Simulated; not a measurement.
# Offsets and T(E) for ZrS2/MgBr2, part 2 of 4

Is the second crystal in ZrS2/MgBr2 a barrier for electrons, for holes, or both? The lead is ZrS2 1T layers and the layer set into it MgBr2 1T layers, on a common net of side 3.75 Å (+2.2 % and -2.1 % against typed lattice constants near PBE's). Layer spacings come from each crystal relaxed along the normal on that net, and the joins take the mean spacing. The first steps treat the bulk crystals alone. r2SCAN has lattice constants of its own, so the true strain differs.

r2SCAN+D3(BJ) DFT, plane waves, PAW files (the session's first sound run).

So far. Step 3 (Band edges, strain 0.0218, crystal ZrS2 1T layers): The searched edges give 1.27 eV, against 1.27 eV on the mesh.

## Step 4: Relaxing along the normal, strain -0.0209, crystal MgBr2 1T layers

This step: r2SCAN+D3(BJ) DFT, plane waves, PAW files.

System of this step: MgBr2. Symmetry: P-3m1, No. 164, trigonal system. Conventional cell: a = 3.750 Å, b = 3.750 Å, c = 6.260 Å, α = 90.00°, β = 90.00°, γ = 120.00°. Br has 3 Mg at 2.63 Å nearest. Nearest to Mg lie 6 Br at 2.63 Å. Farther neighbours and most contacts between anions are not listed.

The crystal is held to the common net and relaxed along the normal.

The input, input.yaml:

```yaml
crystal:
  lattice:
    - [3.75, 0.0, 0.0]
    - [-1.875, 3.2475952642, 0.0]
    - [0.0, 0.0, 6.26]
  atoms:
    - { symbol: Br, position: [0.3333333333, 0.6666666667, 0.0] }
    - { symbol: Mg, position: [0.0, 0.0, 0.2396166134] }
    - { symbol: Br, position: [0.6666666667, 0.3333333333, 0.4792332268] }
kpoints:
  mp_grid: { grid: [8, 8, 4] }
scf:
  occupations: { method: fixed }
  max_iter: 120
hamiltonian:
  xc: r2scan
  dispersion: d3bj
output: {}
relax:
  f_tol: 0.01
  max_steps: 40
  cell: { fix: [a, b, angles] }
```

Run with:

```sh
$ dft run input.yaml --threads 4 --pin off --max-ram 10240MiB --backend cpu --events-out ev --progress --plain --runs-dir out
```

Numbers of over 12 decimals in the logs are rounded to 6 here.

Output:

```text
[...]
Crystal: 3 atoms, lattice volume = 76.237 Å³
Basis set: ecut = 500 eV, 1943 PW (Γ), exchange–correlation on 120×120×192 points (64 copies of the dense FFT grid, shifted against one another)
Bands: 16, of which v1, the nominal top of the filled ones, is band 12 counted from 1 (11 counted from 0)
Symmetry: 12 space group operations
[...]
k-points: 35 of 256
[...]
SCF iter   1: F=—  HF=-7517.565843 eV  |F-HF|=—  |Δ(HF+E_count)|=         —  Δρ=4.57e-3  dr2=1.63e-2  dr2_τ=8.54e-3  ethr=1.77e-3  ⟨swp⟩=5.7  Hψ=2808  notcnv=0  defer=67
[...]
SCF iter   6: F=-7517.608005 eV  HF=-7517.608005 eV  |F-HF|=5.36e-9  |Δ(HF+E_count)|=   1.86e-7  Δρ=3.15e-6  dr2=5.88e-9  dr2_τ=2.94e-10  ethr=4.17e-10  ⟨swp⟩=5.0  Hψ=2160  notcnv=0
SCF 1 converged in 6 iterations: F = -7517.608005 eV  dr2 = 5.88e-9
[...]
relax step   1: F+E_penalty+E_count = -7517.60800471 eV  Δ(F+E_penalty+E_count) = +0.000e0 eV  max|allowed force component| = 1.553e-1 eV/Å  Δτ_max = 0.0000 Å  P = +1.840 GPa  Ω = 76.237 Å³  fix = [a, b, alpha, beta, gamma]  reactions: a +2.190, b +2.190 GPa  (6 SCF iters, dr2 threshold 1.00e-7 eV, accepted)
Crystal: 3 atoms, lattice volume = 76.604 Å³
[...]
SCF iter   5: F=-7517.608792 eV  HF=-7517.608792 eV  |F-HF|=4.16e-8  |Δ(HF+E_count)|=   2.24e-6  Δρ=1.25e-5  dr2=1.33e-7  dr2_τ=1.35e-8  ethr=1.25e-9  ⟨swp⟩=4.0  Hψ=2370  notcnv=0
SCF 2 converged in 5 iterations: F = -7517.608792 eV  dr2 = 1.33e-7
relax step   2: F+E_penalty+E_count = -7517.60879194 eV  Δ(F+E_penalty+E_count) = -7.872e-4 eV  max|allowed force component| = 1.478e-1 eV/Å  Δτ_max = 0.0348 Å  P = +0.771 GPa  Ω = 76.604 Å³  energy of the carried Pulay correction = -6.023e-5 eV  fix = [a, b, alpha, beta, gamma]  reactions: a +1.420, b +1.420 GPa  (5 SCF iters, dr2 threshold 3.00e-7 eV, accepted)
Crystal: 3 atoms, lattice volume = 76.981 Å³
Basis set: ecut = 500 eV, 1955 PW (Γ), exchange–correlation on 120×120×192 points (64 copies of the dense FFT grid, shifted against one another)
[...]
SCF iter   5: F=-7517.612076 eV  HF=-7517.612076 eV  |F-HF|=2.59e-8  |Δ(HF+E_count)|=   6.88e-7  Δρ=4.83e-6  dr2=1.45e-8  dr2_τ=2.87e-9  ethr=1.25e-9  ⟨swp⟩=5.0  Hψ=2033  notcnv=0
SCF 3 converged in 5 iterations: F = -7517.612076 eV  dr2 = 1.45e-8
relax step   3: F+E_penalty+E_count = -7517.61207561 eV  Δ(F+E_penalty+E_count) = -3.284e-3 eV  max|allowed force component| = 4.012e-3 eV/Å  Δτ_max = 0.0255 Å  P = +1.160 GPa  Ω = 76.981 Å³  energy of the carried Pulay correction = -1.216e-4 eV  fix = [a, b, alpha, beta, gamma]  reactions: a +1.707, b +1.707 GPa  (5 SCF iters, dr2 threshold 3.00e-7 eV, accepted)
[...]
relax step   4: F+E_penalty+E_count = -7517.61210919 eV  Δ(F+E_penalty+E_count) = -3.359e-5 eV  max|allowed force component| = 1.219e-3 eV/Å  Δτ_max = 0.0030 Å  P = +1.137 GPa  Ω = 77.148 Å³  energy of the carried Pulay correction = -1.489e-4 eV  fix = [a, b, alpha, beta, gamma]  reactions: a +1.695, b +1.695 GPa  (4 SCF iters, dr2 threshold 1.02e-8 eV, accepted)
[...]
SCF iter   1: F=—  HF=-7517.612258 eV  |F-HF|=—  |Δ(HF+E_count)|=         —  Δρ=1.15e-5  dr2=1.45e-8  dr2_τ=5.93e-8  ethr=1.59e-7  ⟨swp⟩=3.3  Hψ=4391  notcnv=0  defer=70
eigensolver tolerance schedule: the retry pair's looser diagonalisation over-reported the residual by 2628.28 of it (diagonalisation noise at 0.16 of the residual, at the tolerance the schedule requests for it); recorded, not acted on — ethr = c·dr2/N_el stays at c = 1.0e-1
[...]
SCF iter   2: F=—  HF=-7517.612260 eV  |F-HF|=—  |Δ(HF+E_count)|=   2.82e-6  Δρ=6.13e-6  dr2=5.41e-9  dr2_τ=7.35e-9  ethr=6.05e-11  ⟨swp⟩=3.3  Hψ=1281  notcnv=0  defer=67
[...]
SCF iter   5: F=-7517.612261 eV  HF=-7517.612261 eV  |F-HF|=9.09e-12  |Δ(HF+E_count)|=  5.55e-11  Δρ=8.06e-8  dr2=2.38e-12  dr2_τ=8.74e-13  ethr=1.00e-12  ⟨swp⟩=7.0  Hψ=2799  notcnv=0
SCF 5 converged in 5 iterations: F = -7517.612261 eV  dr2 = 2.38e-12
relax step   5: F+E_penalty+E_count = -7517.61226052 eV  Δ(F+E_penalty+E_count) = -1.513e-4 eV  max|allowed force component| = 1.239e-3 eV/Å  Δτ_max = 0.0000 Å  P = +1.137 GPa  Ω = 77.148 Å³  fix = [a, b, alpha, beta, gamma]  reactions: a +1.695, b +1.695 GPa  stress off target by 2.19e-2 GPa on what of the cell is left free  SCF on the basis re-selected at this cell (its energy is not comparable with the rows above)  (5 SCF iters)
basis re-selected at this cell: Δ(F+E_penalty+E_count) = -1.513e-4 eV, ΔP = +0.000 GPa vs the last step (what re-selecting the basis moved, of the pressure what is left beyond the Pulay correction that the steps carried, after the strain that the cell walked since its last selection, with what the two solves' SCF thresholds leave and, on support functions, any second-order correction that the steps lacked; it is no m [...]
SCF converged after 5 iterations
Free energy (F): -7517.612261 eV
[...]
Internal energy: -7517.612261 eV  (E = F + TS)
E sigma→0 (E₀):  -7517.612261 eV
Fermi energy:    2.602696 eV
[...]
--- Forces (eV/Å), atoms counted from 1 ---
  atom   1  Br     0.00000000     0.00000000     0.00123922
  atom   2  Mg     0.00000000     0.00000000     0.00000000
  atom   3  Br    -0.00000000    -0.00000000    -0.00123922
  max |Σ_I F_I| component: 0.00e0 eV/Å
--- Stress (GPa, compression-positive) ---
        1.695125       0.000000      -0.000000
        0.000000       1.695125      -0.000000
       -0.000000      -0.000000       0.021891
  P = ⅓ Tr σ = 1.1374 GPa (11.374 kbar)
--- Relaxed structure (4 steps of the walk, 4 accepted, 1 SCFs on fresh bases) ---
[...]
cell:  # Å, volume = 77.1485 Å³
    - [3.750000, 0, 0]
    - [-1.875000, 3.247595, 0]
    - [0, 0, 6.334820]
  atoms:
    - { symbol: Br, position: [0.333333, 0.666667, -0.00100726] }
    - { symbol: Mg, position: [0, 0, 0.239617] }
    - { symbol: Br, position: [0.666667, 0.333333, 0.480240] }
```

Elapsed: 5.7 s, on 4 threads of Intel Xeon Platinum 8488C (Sapphire Rapids), shared host; peak memory 0.64 GiB; 17 s of CPU time.

Step by step:

| step | energy less that of the first step (eV) | largest force component (eV/Å) | pressure (GPa) | volume (Å³) |
| --- | --- | --- | --- | --- |
| 1 | 0.0000 | 0.1553 | 1.84 | 76.24 |
| 2 | -0.0008 | 0.1478 | 0.77 | 76.60 |
| 3 | -0.0041 | 0.0040 | 1.16 | 76.98 |
| 4 | -0.0041 | 0.0012 | 1.14 | 77.15 |
| 5* | -0.0043 | 0.0012 | 1.14 | 77.15 |

Relaxation steps marked * repeat the geometry before them on a plane-wave basis chosen anew for their cell, so energy and pressure can jump there.

The run keeps the 12 symmetry operations that it works with, so distortions that break them were not tested.

| conventional cell, symmetrised | before | after | change |
| --- | --- | --- | --- |
| a (Å) | 3.750 | 3.750 | +0.0 % |
| b (Å) | 3.750 | 3.750 | +0.0 % |
| c (Å) | 6.260 | 6.335 | +1.2 % |
| volume (Å³/atom) | 25.41 | 25.72 | +1.2 % |

The relaxed structure:

```xyz
3
Lattice="3.7500 0.0000 0.0000 -1.8750 3.2476 0.0000 0.0000 0.0000 6.3348" Properties=species:S:1:pos:R:3 pbc="T T T"
Br    0.0000    2.1651   -0.0064
Mg    0.0000    0.0000    1.5179
Br    1.8750    1.0825    3.0422
```

Numbers from this step:

```yaml
free_energy: -7517.6123 eV
fermi_energy: 2.603 eV
pressure: 1.137 GPa
```

The relaxation ends with a largest force component of 0.0012 eV/Å.

## Step 5: Band edges, strain -0.0209, crystal MgBr2 1T layers

This step: r2SCAN DFT, plane waves, PAW files.

The band edges of the next crystal.

The input, input.yaml:

```yaml
crystal:
  lattice:
    - [3.75, 0.0, 0.0]
    - [-1.875, 3.2475952642, 0.0]
    - [0.0, 0.0, 6.3348202539]
  atoms:
    - { symbol: Br, position: [0.3333333333, 0.6666666667, -0.001007257] }
    - { symbol: Mg, position: [0.0, 0.0, 0.2396166134] }
    - { symbol: Br, position: [0.6666666667, 0.3333333333, 0.4802404838] }
kpoints:
  mp_grid: { grid: [8, 8, 4] }
  band_path: { path: [VBM, CBM], npoints: 24 }
scf:
  occupations: { method: fixed }
  max_iter: 120
hamiltonian:
  xc: r2scan
output:
  eigenvalues: true
checkpoint:
  write: MgBr2.run
  compress: false
  write_wavefunctions: false
```

Output:

```text
[...]
Crystal: 3 atoms, lattice volume = 77.148 Å³
Basis set: ecut = 500 eV, 1955 PW (Γ), exchange–correlation on 120×120×192 points (64 copies of the dense FFT grid, shifted against one another)
Bands: 16, of which v1, the nominal top of the filled ones, is band 12 counted from 1 (11 counted from 0)
Symmetry: 12 space group operations
[...]
k-points: 35 of 256
[...]
SCF iter   1: F=—  HF=-7517.194304 eV  |F-HF|=—  |Δ(HF+E_count)|=         —  Δρ=4.56e-3  dr2=1.71e-2  dr2_τ=8.15e-3  ethr=1.77e-3  ⟨swp⟩=5.6  Hψ=2799  notcnv=0  defer=67
[...]
SCF iter   6: F=-7517.234428 eV  HF=-7517.234428 eV  |F-HF|=5.49e-9  |Δ(HF+E_count)|=   1.95e-7  Δρ=3.29e-6  dr2=6.47e-9  dr2_τ=3.13e-10  ethr=4.17e-10  ⟨swp⟩=6.2  Hψ=2424  notcnv=0
SCF 1 converged in 6 iterations: F = -7517.234428 eV  dr2 = 6.47e-9
[...]
SCF converged after 6 iterations
Free energy (F): -7517.234428 eV
[...]
Internal energy: -7517.234428 eV  (E = F + TS)
E sigma→0 (E₀):  -7517.234428 eV
Fermi energy:    2.602728 eV
[...]
--- Band table (eV; the first three rows and the last of 35) ---
  k-point 0: bands = [... 8 lower, 2.1871, 2.5587, 2.6027, 2.6027, 8.0665, 9.5257, 12.5512, 12.5512]
  k-point 1: bands = [... 8 lower, 2.2219, 2.2219, 2.5654, 2.5654, 8.6625, 9.5748, 12.4558, 12.4558]
  k-point 2: bands = [... 8 lower, 2.2667, 2.2667, 2.5181, 2.5181, 9.3382, 9.5531, 12.3812, 12.3812]
  k-point 34: bands = [... 8 lower, 0.1626, 0.6439, 1.9574, 2.0290, 9.9498, 10.6292, 10.9567, 12.8879]
```

Wall time 2.6 s (4 threads); peak memory 0.56 GiB; 8.9 s of CPU time.

This step gave:

| Item | Value |
| --- | --- |
| free energy | -7517.2344 eV |
| gap on the k-mesh | 5.464 eV |
| gap on path | 5.464 eV, by band count; negative where bands overlap |
| edge places on path | 0, 0 1/A along the path |

Levels at VBM (eV): -3.57, -0.42, -0.42, -0.04, 0.00, 0.00, 5.46, 6.92.

The searched edges give 5.46 eV, as on the mesh.

## Step 6: T(E) of the stack, stack ZrS2 12 / MgBr2 3, barrier thickness 6.18 Å

This step: r2SCAN DFT, plane waves, PAW files; ballistic transmission by layer matching, the first crystal as both leads.

System of this step: ZrS2 (12) / MgBr2 (3). The cell holds 15 atoms: 8 S, 4 Zr, 2 Br and 1 Mg. Cell: a = 3.750 Å, b = 3.750 Å, c = 29.477 Å, α = 90.0°, β = 90.0°, γ = 120.0°. Regions: 0: ZrS2, 12 atoms (8 S and 4 Zr); 1: MgBr2, 3 atoms (2 Br and 1 Mg). The structure's axis is c.

The layer is set into the first crystal, whose middle serves as both leads. T(E) is solved over a window about the lead's gap, at the wavevectors (0, 0) and (0, 0.5).

The input, input.yaml:

```yaml
crystal:
  lattice:
    - [3.75, 0.0, 0.0]
    - [-1.875, 3.2475952642, 0.0]
    - [0.0, 0.0, 29.4768103547]
  atoms:
    - { symbol: S, position: [0.3333333333, 0.6666666667, 0.0] }
    - { symbol: Zr, position: [0.0, 0.0, 0.047613807] }
    - { symbol: S, position: [0.6666666667, 0.3333333333, 0.0952276141] }
    - { symbol: S, position: [0.3333333333, 0.6666666667, 0.1962728482] }
    - { symbol: Zr, position: [0.0, 0.0, 0.2438866553] }
    - { symbol: S, position: [0.6666666667, 0.3333333333, 0.2915004623] }
    - { symbol: S, position: [0.3333333333, 0.6666666667, 0.3925456965] }
    - { symbol: Zr, position: [0.0, 0.0, 0.4401595035] }
    - { symbol: S, position: [0.6666666667, 0.3333333333, 0.4877733105] }
    - { symbol: S, position: [0.3333333333, 0.6666666667, 0.5888185447] }
    - { symbol: Zr, position: [0.0, 0.0, 0.6364323517] }
    - { symbol: S, position: [0.6666666667, 0.3333333333, 0.6840461588] }
    - { symbol: Br, position: [0.3333333333, 0.6666666667, 0.7903109386] }
    - { symbol: Mg, position: [0.0, 0.0, 0.8420230794] }
    - { symbol: Br, position: [0.6666666667, 0.3333333333, 0.8937352202] }
kpoints:
  mp_grid: { grid: [8, 8, 1] }
scf:
  occupations: { method: fixed }
  max_iter: 120
hamiltonian:
  xc: r2scan
output:
  eigenvalues: true
  transmission:
    leads: [[4, 7]]
    kpoints: [[0.0, 0.0], [0.0, 0.5]]
    e_range: [-1.5, 3.3]
    de: 0.06
  write_potential: true
  write_density: true
  volumetric_format: npy
```

Output:

```text
[...]
Crystal: 15 atoms, lattice volume = 358.983 Å³
Basis set: ecut = 500 eV, 9083 PW (Γ), exchange–correlation on 120×120×864 points (64 copies of the dense FFT grid, shifted against one another)
Bands: 75, of which v1, the nominal top of the filled ones, is band 60 counted from 1 (59 counted from 0)
Symmetry: 12 space group operations
[...]
k-points: 10 of 64
[...]
SCF iter   1: F=—  HF=-31565.200271 eV  |F-HF|=—  |Δ(HF+E_count)|=         —  Δρ=6.95e-3  dr2=3.83e-1  dr2_τ=1.43e-1  ethr=1.77e-3  ⟨swp⟩=5.0  Hψ=2463  notcnv=0  defer=121
[...]
SCF iter   9: F=-31565.301277 eV  HF=-31565.301277 eV  |F-HF|=3.28e-8  |Δ(HF+E_count)|=   1.21e-8  Δρ=2.38e-6  dr2=5.39e-8  dr2_τ=1.69e-9  ethr=8.33e-11  ⟨swp⟩=12.2  Hψ=3144  notcnv=0
SCF 1 converged in 9 iterations: F = -31565.301277 eV  dr2 = 5.39e-8
[...]
transmission: 10 of 100 steps passed
transmission: 20 of 100 steps passed
[...]
transmission: 100 of 100 steps passed
SCF converged after 9 iterations
Free energy (F): -31565.301277 eV
[...]
Internal energy: -31565.301277 eV  (E = F + TS)
E sigma→0 (E₀):  -31565.301277 eV
Fermi energy:    5.886411 eV
[...]
--- Band table (eV; the first three rows and the last of 10) ---
  k-point 0: bands = [... 56 lower, 5.5773, 5.6129, 5.6129, 5.8788, 7.6165, 7.6165, 7.6270, 7.6270, ... 11 higher]
  k-point 1: bands = [... 56 lower, 5.2842, 5.3375, 5.5998, 5.8864, 7.7069, 7.7282, 7.7562, 7.7789, ... 11 higher]
  k-point 2: bands = [... 56 lower, 5.1761, 5.3057, 5.4764, 5.6203, 7.5880, 7.6082, 7.6322, 7.6596, ... 11 higher]
  k-point 9: bands = [... 56 lower, 4.3895, 4.4188, 4.4232, 4.4547, 8.1418, 8.1530, 8.1610, 8.1691, ... 11 higher]
--- Transmission ---
  basis      : 121 plane waves across, 50 finite elements along
  points     : 2, as listed
  energies   : 81 from -1.500000 to 3.300000 eV about the Fermi level, 0.060000 eV apart; the leads are filled to 0.700682 eV, and channels, transmission and decay are at 0.720000 eV
  crystal 0  : S2Zr1, at the sites [4, 7], period 5.7855 Å, over 23.14 Å; its Hamiltonian steps by up to 14.9 meV
    offset         : up to 0.0000 Å between an atom of the period and one for which it stands
    channels       : 0.000000e0 a spin
    conductance    : none, the energies end too early or step too widely for 300 K: set another output.transmission.e_range or a lower de, or, where they end at an eighth of basis.ecutwfc, a higher one
    slowest decay  : 0.1885 /Å at (0.0000, 0.0000)
  junction   : crystal 0 to crystal 0, 10.08 to 33.77 Å
    transmission   : 0.000000e0 a spin
[...]
```

Wall time 13 s (4 threads); peak memory 1.9 GiB.

Numbers from this step:

| Property | Result |
| --- | --- |
| free energy | -31565.3013 eV |
| Fermi energy | 5.886 eV |
| gap on the k-mesh | 1.401 eV |
| potential step in the lower lead | 14.9 meV |
| slowest decay in the lead, at its filling level | 0.1885 Å⁻¹ |

One spin. The transmission, mean over the listed wavevectors by energy, zero at the highest filled level on the SCF mesh:

| energy (eV) | transmission, mean over the listed wavevectors |
| --- | --- |
| -1.380 | 0.197 |
| -1.320 | 0.207 |
| -1.200 | 0.191 |
| -1.020 | 0.182 |
| -0.780 | 0.164 |
| -0.600 | 0.142 |
| -0.420 | 0.114 |
| -0.180 | 0.0689 |
| 0.000 | 0.0285 |
| 0.180 | 0 |
| 0.420 | 0 |
| 0.600 | 0 |
| 0.780 | 0 |
| 1.020 | 0 |
| 1.200 | 0 |
| 1.380 | 0 |
| 1.620 | 0 |
| 1.800 | 0 |
| 1.980 | 0 |
| 2.220 | 0 |
| 2.400 | 0 |
| 2.580 | 0 |
| 2.820 | 0 |
| 2.940 | 0.0691 |
| 3.000 | 0.0497 |
| 3.180 | 0 |

Lower lead, k parallel (0, 0); values up to 1.5 1/Å, a degenerate pair printed once or twice; energies at which all values exceed this have no row. Im kz of the slowest decaying states against energy, zero at the highest filled level on the SCF mesh:

| energy (eV) | decay 1 (Å⁻¹) | decay 2 (Å⁻¹) | decay 3 (Å⁻¹) | decay 4 (Å⁻¹) |
| --- | --- | --- | --- | --- |
| -1.5000 | 0.595 | 1.11 | 1.26 | - |
| -1.2600 | 0.561 | 1.08 | 1.24 | - |
| -1.0200 | 0.511 | 1.05 | 1.22 | - |
| -0.7800 | 0.435 | 1.03 | 1.20 | - |
| -0.4800 | 0.224 | 0.990 | 1.17 | - |
| -0.2400 | 0.124 | 0.959 | 1.15 | - |
| 0.0000 | 0.366 | 0.925 | 1.13 | - |
| 0.2400 | 0.0930 | 0.451 | 0.888 | 1.11 |
| 0.4800 | 0.152 | 0.499 | 0.848 | 1.09 |
| 0.7200 | 0.189 | 0.530 | 0.801 | 1.06 |
| 1.0200 | 0.219 | 0.552 | 0.730 | 1.03 |
| 1.2600 | 0.235 | 0.560 | 0.653 | 1.01 |
| 1.5000 | 0.246 | 0.533 | 0.558 | 0.979 |
| 1.7400 | 0.251 | 0.538 | 0.950 | - |
| 1.9800 | 0.250 | 0.529 | 0.919 | - |
| 2.2200 | 0.241 | 0.582 | 0.885 | - |
| 2.5200 | 0.208 | 0.611 | 0.837 | - |
| 2.7600 | 0.123 | 0.623 | 0.789 | - |
| 3.0000 | 0.627 | 0.723 | - | - |
| 3.2400 | 0.435 | 0.591 | 0.663 | 0.799 |

Lower lead, k parallel (0, 0.5); values up to 1.5 1/Å, a degenerate pair printed once or twice; energies at which all values exceed this have no row. The Im kz of the slowest decaying states by energy, zero at the highest filled level on the SCF mesh:

| energy (eV) | decay 1 (Å⁻¹) | decay 2 (Å⁻¹) | decay 3 (Å⁻¹) | decay 4 (Å⁻¹) |
| --- | --- | --- | --- | --- |
| -1.5000 | 0.111 | 0.523 | 0.783 | - |
| -1.2600 | 0.557 | 0.776 | - | - |
| -1.0200 | 0.255 | 0.579 | 0.767 | - |
| -0.7800 | 0.369 | 0.593 | 0.756 | - |
| -0.4800 | 0.167 | 0.451 | 0.603 | 0.739 |
| -0.2400 | 0.225 | 0.494 | 0.607 | 0.723 |
| 0.0000 | 0.263 | 0.527 | 0.608 | 0.705 |
| 0.2400 | 0.288 | 0.551 | 0.605 | 0.684 |
| 0.4800 | 0.304 | 0.570 | 0.600 | 0.660 |
| 0.7200 | 0.308 | 0.584 | 0.593 | 0.630 |
| 1.0200 | 0.290 | 0.581 | 0.582 | 0.595 |
| 1.2600 | 0.222 | 0.524 | 0.569 | 0.600 |
| 1.5000 | 0.375 | 0.556 | 0.602 | 1.41 |
| 1.7400 | 0.422 | 0.543 | 0.600 | 1.37 |
| 1.9800 | 0.479 | 0.531 | 0.596 | 1.33 |
| 2.2200 | 0.513 | 0.522 | 0.588 | 1.29 |
| 2.5200 | 0.512 | 0.542 | 0.573 | 1.22 |
| 2.7600 | 0.505 | 0.554 | 0.560 | 1.16 |
| 3.0000 | 0.500 | 0.521 | 0.579 | 1.06 |
| 3.2400 | 0.424 | 0.496 | 0.614 | 0.900 |

At the listed wavevectors the lead's channels close after +0.06 eV and open again at +1.44 eV (grid energies). Its valence band reaches above the zero since the cell's top filled level lies under the lead's edge, as confinement in a finite cell can make it. At +1.64 eV, 0.2 eV over the upper of these grid energies, the mean transmission is 0, and at -0.14 eV it is 0.060. In the worse lead the potential repeats within 15 meV, which the program lets pass.

(Part 2 of 4 ends here.)

[Logs are printed without paths, hosts, clocks, repeated set-up lines and the standing remarks that a program may print on its own settings, such as how far it seeks lower states.]

[Hosts, paths, dates, database ids (printed as entryN), source tags and the programs' standing remarks are cut or masked in the printed files.]
